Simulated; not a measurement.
Records of electronic-structure calculations.

```xyz
8
Lattice="3.043 3.043 0.000 -3.081 3.081 0.000 0.000 0.000 12.052" Properties=species:S:1:pos:R:3 pbc="T T T" subject="Lattice dynamics of (GaSb)2(CuI)2 [001] superlattice, started as zinc blende" method="DFT PBEsol, scalar-relativistic, plane waves, PAW" program="unnamed code" settings_of_one_run="cutoff 420 eV, 8×8×4 k-mesh, Methfessel-Paxton occupations, smearing width 0.2 eV" cost="4 runs, 9.4 min in all on 8 threads of Intel Xeon Platinum 8488C (Sapphire Rapids), shared host (the runs of this entry)" notes="The structure was built from a prototype and need not be the compound’s stable phase. With no gap, or one that is small against the smearing, the frequencies hang on the k mesh and the smearing, most of all near Kohn anomalies. A semilocal functional can close a gap that the real compound would have, so the metallic treatment may be an artefact of the level. Spin-orbit coupling is left out, which can matter for the heavy elements here. The starting cell was built on a prototype and not taken from a measurement, so the phase need not exist. These are harmonic frequencies at zero temperature: anharmonic shifts, linewidths and thermal expansion are left out." space_group_after_relaxation_within_0p01_a="Pmm2" volume_per_atom="28.2 Å³" electronic_character="no gap on this mesh" highest_optical_mode_at_the_zone_centre_no_lo_to_term="231 cm⁻¹" lowest_optical_zone_centre_mode="31.6 cm⁻¹" imaginary_modes_at_gamma_the_only_wavevector_solved="none"
Cu    0.000    0.000    5.908
Cu   -0.019    3.062    8.870
Ga    0.000    0.000    0.110
Ga   -0.019    3.062    3.174
I     1.521    1.521    7.516
I    -1.541    1.541   10.362
Sb    1.521    1.521    1.583
Sb   -1.541    1.541    4.657
```

[Logs are printed without paths, hosts, clocks, repeated set-up lines and the standing remarks that a program may print on its own settings, such as how far it seeks lower states.]

[Hosts, paths, dates, database ids (printed as entryN), source tags and the programs' standing remarks are cut or masked in the printed files.]
